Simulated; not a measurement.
# Spin valve Cu(100) / 2 Ni(100) / 7 Cu(100) / 2 Ni(100) / Cu(100) and its spacer series, part 3 of 3

Aim: conductance with parallel and antiparallel films against the spacer's thickness, first Cu(100) / 2 Ni(100) / 7 Cu(100) / 2 Ni(100) / Cu(100).

unnamed code; plane-wave DFT, PBE, PAW files, collinear spin; ballistic transport by layer matching (Landauer), zero bias; PAW set soft_1.

So far, junction conductance per cell (G₀): step 2 (parallel, 7-layer spacer) 0.624; step 3 (antiparallel, 7-layer spacer, alignment antiparallel) 0.547; step 6 (parallel, 8-layer spacer, spacer layers 8) 0.624; step 7 (antiparallel, 8-layer spacer, spacer layers 8, alignment antiparallel) 0.545. Also lead conductance per cell (G₀): step 2 0.913; step 3 0.913; step 7 0.914.

### 10. Parallel, 9-layer spacer, spacer layers 9

The spacer grows to 9 layers, parallel moments first.

This step: plane-wave DFT, PBE, PAW files, collinear spin; ballistic transport by layer matching (Landauer), zero bias; PAW set soft_1.

System of this step: Cu(100) / 2 Ni(100) / 9 Cu(100) / 2 Ni(100) / Cu(100). The cell holds 24 atoms: 20 Cu and 4 Ni. Its edges and angles: a = 2.556 Å, b = 2.556 Å, c = 42.847 Å, α = 90.0°, β = 90.0°, γ = 90.0°. It derives from Cu and Ni. Regions: lead, 11 atoms (11 Cu); films, 13 atoms (4 Ni and 9 Cu). The structure is stacked along c, and the current runs across the ab planes.

The input, input.yaml:

```yaml
crystal:
  lattice:
    - [2.5561627297, 0.0, 0.0]
    - [0.0, 2.5561627297, 0.0]
    - [0.0, 0.0, 42.8473772907]
  atoms:
    - { symbol: Cu, position: [0.0, 0.0, 0.0210920728] }
    - { symbol: Cu, position: [0.5, 0.5, 0.0632762183] }
    - { symbol: Cu, position: [0.0, 0.0, 0.1054603639] }
    - { symbol: Cu, position: [0.5, 0.5, 0.1476445094] }
    - { symbol: Cu, position: [0.0, 0.0, 0.189828655] }
    - { symbol: Ni, position: [0.5, 0.5, 0.2304603639], spin: 1.0 }
    - { symbol: Ni, position: [0.0, 0.0, 0.2695396361], spin: 1.0 }
    - { symbol: Cu, position: [0.5, 0.5, 0.310171345] }
    - { symbol: Cu, position: [0.0, 0.0, 0.3523554906] }
    - { symbol: Cu, position: [0.5, 0.5, 0.3945396361] }
    - { symbol: Cu, position: [0.0, 0.0, 0.4367237817] }
    - { symbol: Cu, position: [0.5, 0.5, 0.4789079272] }
    - { symbol: Cu, position: [0.0, 0.0, 0.5210920728] }
    - { symbol: Cu, position: [0.5, 0.5, 0.5632762183] }
    - { symbol: Cu, position: [0.0, 0.0, 0.6054603639] }
    - { symbol: Cu, position: [0.5, 0.5, 0.6476445094] }
    - { symbol: Ni, position: [0.0, 0.0, 0.6882762183], spin: 1.0 }
    - { symbol: Ni, position: [0.5, 0.5, 0.7273554906], spin: 1.0 }
    - { symbol: Cu, position: [0.0, 0.0, 0.7679871995] }
    - { symbol: Cu, position: [0.5, 0.5, 0.810171345] }
    - { symbol: Cu, position: [0.0, 0.0, 0.8523554906] }
    - { symbol: Cu, position: [0.5, 0.5, 0.8945396361] }
    - { symbol: Cu, position: [0.0, 0.0, 0.9367237817] }
    - { symbol: Cu, position: [0.5, 0.5, 0.9789079272] }
magnetization:
  spin_polarized: true
kpoints:
  mp_grid: { grid: [16, 16, 1] }
hamiltonian:
  xc: pbe
  pseudopotentials: { kind: paw, paw: { folder: soft_1 } }
scf:
  occupations: { method: fermi_dirac, width: 0.05 }
output:
  transmission:
    leads: [[0, 1]]
    kmesh: [24, 24]
    e_range: [-0.27, 0.27]
    de: 0.036
  write_potential: true
  write_density: true
  volumetric_format: npy
```

Started as:

```bash
$ dft run input.yaml --threads 8 --pin off --max-ram 15360MiB --backend cpu --events-out ev --progress --plain --runs-dir out
```

Numbers of over 12 decimals in the logs are rounded to 6 here.

Log:

```text
[...]
Crystal: 24 atoms, lattice volume = 279.963 Å³
Basis set: ecut = 420 eV, 5523 PW (Γ)
Bands: 274, of which v1, the nominal top of the filled ones, is band 226 counted from 1 (225 counted from 0)
Symmetry: 16 space group operations
[...]
k-points: 45 of 256
[...]
Starting moments: Σ|m| = 4 μB on 4 of 24 sites
[...]
points     : 91, standing for a mesh of 24 x 24
[...]
filled         : 15.3 meV under the level at which it is neutral
    channels       : 9.114583e-1 up, 9.114583e-1 down
[...]
slowest decay  : 0.0855 /Å at (0.4583, 0.3750)
  junction   : crystal 0 to crystal 0, -0.70 to 40.34 Å
    transmission   : 7.638036e-1 up, 4.903522e-1 down
[...]
resistance     : 3.0427e-4 Ω µm² beyond half of each lead's own
[key lines of the parts left out:]
SCF converged after 25 iterations
Magnetization: 1.6350 μB (226.8175 up, 225.1825 down)
Free energy (F): -155862.451633 eV
Fermi energy:    16.530520 eV
```

Elapsed: 9.6 min, on 8 threads of Arm Neoverse N1, shared host; peak memory 6.3 GiB.

Numbers from this step:

```
free energy                                                                : -155862.4516 eV
energy at zero smearing                                                    : -155862.3879 eV
Fermi energy                                                               : 16.53 eV
magnetization                                                              : 1.635 μB
absolute magnetization                                                     : 1.996 μB
step of the lead's potential                                               : 0.8 meV
estimated errors of the lead's conductance                                 : 0, 4.6, 0.2 % (band edges, k-mesh, distance from neutral)
lead conductance per cell                                                  : 0.9122 G₀
conductance of the junction                                                : 7.36e14 S/m²
junction conductance per cell                                              : 0.6204 G₀
estimated errors of the junction's conductance                             : 0, 0, 4.2, 0.5, 1.2 % (energy step, band edges, k-mesh, leads' steps, distance from neutral)
area resistance that the stack adds (contact term taken off, spin by spin) : 0.3043 fΩ m²
```

Per spin. Table of transmission, zone mean by energy, zero at the Fermi level:

```tsv
energy (eV)	T up	T down
-0.270	0.682	0.468
-0.234	0.680	0.459
-0.198	0.687	0.418
-0.162	0.701	0.444
-0.126	0.737	0.484
-0.090	0.745	0.510
-0.054	0.741	0.478
-0.018	0.752	0.445
0.018	0.764	0.490
0.054	0.774	0.513
0.090	0.767	0.603
0.126	0.771	0.634
0.162	0.777	0.648
0.198	0.790	0.649
0.234	0.787	0.679
0.270	0.797	0.689
```

The conductance of the junction is 7.4e14 S/m², 14 % over the 6.5e14 S/m² of the last finished run.

### 11. Antiparallel, 9-layer spacer, spacer layers 9, alignment antiparallel

The second film's moments are reversed.

input.yaml: that of step 10 with these lines changed.

```diff
@@ -22,4 +22,4 @@
     - { symbol: Cu, position: [0.5, 0.5, 0.6476445094] }
-    - { symbol: Ni, position: [0.0, 0.0, 0.6882762183], spin: 1.0 }
-    - { symbol: Ni, position: [0.5, 0.5, 0.7273554906], spin: 1.0 }
+    - { symbol: Ni, position: [0.0, 0.0, 0.6882762183], spin: -1.0 }
+    - { symbol: Ni, position: [0.5, 0.5, 0.7273554906], spin: -1.0 }
     - { symbol: Cu, position: [0.0, 0.0, 0.7679871995] }
```

Log:

```text
[...]
Crystal: 24 atoms, lattice volume = 279.963 Å³
Basis set: ecut = 420 eV, 5523 PW (Γ)
Bands: 274, of which v1, the nominal top of the filled ones, is band 226 counted from 1 (225 counted from 0)
Symmetry: 8 space group operations
[...]
k-points: 45 of 256
[...]
Starting moments: Σ|m| = 4 μB on 4 of 24 sites
[...]
points     : 91, standing for a mesh of 24 x 24
[...]
filled         : 16.4 meV under the level at which it is neutral
    channels       : 9.114583e-1 up, 9.114583e-1 down
[...]
slowest decay  : 0.0865 /Å at (0.4583, 0.3750)
  junction   : crystal 0 to crystal 0, -0.70 to 40.34 Å
    transmission   : 5.659201e-1 up, 5.659367e-1 down
[...]
resistance     : 6.0954e-4 Ω µm² beyond half of each lead's own
[key lines of the parts left out:]
SCF converged after 30 iterations
Magnetization: 0.0000 μB (226.0000 up, 226.0000 down)
Free energy (F): -155862.450881 eV
Fermi energy:    16.529718 eV
```

The job ended after 18 min (8 threads; peak memory 6.5 GiB).

Numbers from this step:

| Property | Result |
| --- | --- |
| free energy | -155862.4509 eV |
| energy at zero smearing | -155862.3865 eV |
| absolute magnetization | 1.951 μB |
| step of the lead's potential | 1.4 meV |
| lead conductance per cell | 0.9121 G₀ |
| conductance of the junction | 6.52e14 S/m² |
| junction conductance per cell | 0.5497 G₀ |
| estimated errors of the junction's conductance | 0.3, 0, 5.4, 1.3, 1.5 % (energy step, band edges, k-mesh, leads' steps, distance from neutral) |
| area resistance that the stack adds (contact term taken off, spin by spin) | 0.6095 fΩ m² |

Per spin. Table of transmission, zone mean, T up = T down by energy, zero at the Fermi level:

```tsv
energy (eV)	transmission, zone mean, T up = T down
-0.270	0.470
-0.234	0.467
-0.198	0.470
-0.162	0.509
-0.126	0.539
-0.090	0.564
-0.054	0.550
-0.018	0.516
0.018	0.566
0.054	0.577
0.090	0.619
0.126	0.652
0.162	0.664
0.198	0.683
0.234	0.691
0.270	0.704
```

The conductance of the junction is 6.5e14 S/m², 11 % under the 7.4e14 S/m² of the last finished run.

### 12. All levels side by side

Times are for 8 threads of Arm Neoverse N1, shared host. Results by setting:

```tsv
no.	spacer layers	alignment	conductance of the junction (S/m²)	magnetization (μB)	time	memory (GiB)
1	7	parallel	7.39e14	1.591	8.2 min	5.4
2	7	antiparallel	6.49e14	-3.25e-5	14 min	5.5
3	8	parallel	7.40e14	1.636	7.7 min	5.4
4	8	antiparallel	6.46e14	-4.43e-7	15 min	5.5
5	9	parallel	7.36e14	1.635	9.6 min	6.3
6	9	antiparallel	6.52e14	4.12e-5	18 min	6.5
```

### 13. Magnetoresistance, 9-layer spacer

This step: plane-wave DFT, PBE, PAW files, collinear spin; ballistic transport by layer matching (Landauer), zero bias; (parallel - antiparallel) / antiparallel conductance; PAW set soft_1.

This step gave:

- parallel: 7.36e14
- antiparallel: 6.52e14
- magnetoresistance: 12.86 %

Parallel films pass 0.736 and antiparallel ones 0.652×10¹⁵ S/m², a magnetoresistance of 13 %: one spin passes both films easily only when they are parallel.

### 14. Coupling energy, 9-layer spacer

This step: plane-wave DFT, PBE, PAW files, collinear spin; ballistic transport by layer matching (Landauer), zero bias; (E parallel - E antiparallel) / 2A, printed in mJ/m^2; PAW set soft_1.

Numbers from this step:

```yaml
e_parallel_less_e_antiparallel: -0.001443 eV
coupling_of_the_two_films: -1.769 mJ/m²
```

The parallel state lies lower, by 1.4 meV per cell.

### 15. Magnetoresistance against the spacer

This step: plane-wave DFT, PBE, PAW files, collinear spin; ballistic transport by layer matching (Landauer), zero bias; against the spacer's thickness; PAW set soft_1.

The magnetoresistance by spacer:

```tsv
spacer (layers)	magnetoresistance (%)
7.000	14.0
8.000	14.6
9.000	12.9
```

### 16. Coupling against the spacer

Table of coupling of the two films by spacer:

```tsv
spacer (layers)	coupling of the two films (mJ/m²)
7.000	2.56
8.000	-1.75
9.000	-1.77
```

### 17. Summary of results

- magnetoresistance, 7 spacer layers: 14.0 %
- magnetoresistance, 8 spacer layers: 14.6 %
- magnetoresistance, 9 spacer layers: 12.9 %
- E parallel less E antiparallel, 7 spacer layers: 2.09 meV
- E parallel less E antiparallel, 8 spacer layers: -1.43 meV
- E parallel less E antiparallel, 9 spacer layers: -1.44 meV

What this shows: The ballistic magnetoresistance lies between 13 and 15 % over these spacers. The energy difference changes sign 1 time along the series. Oscillations are known from such multilayers, but so few spacers, one k-point along the stack and the coupling across the lead don't show one. The cell repeats, so the films also couple across the lead, and with one k-point along the stack and this mesh differences under about 1 meV aren't converged. Interfaces are ideal and not relaxed. One magnetic start was tried for each arrangement, and the two spins conduct in parallel without mixing. Ni(100) is stretched by 2.6 % in plane to fit Cu(100), at its own atomic volume.

[Logs are printed without paths, hosts, clocks, repeated set-up lines and the standing remarks that a program may print on its own settings, such as how far it seeks lower states.]

[Hosts, paths, dates, database ids (printed as entryN), source tags and the programs' standing remarks are cut or masked in the printed files.]
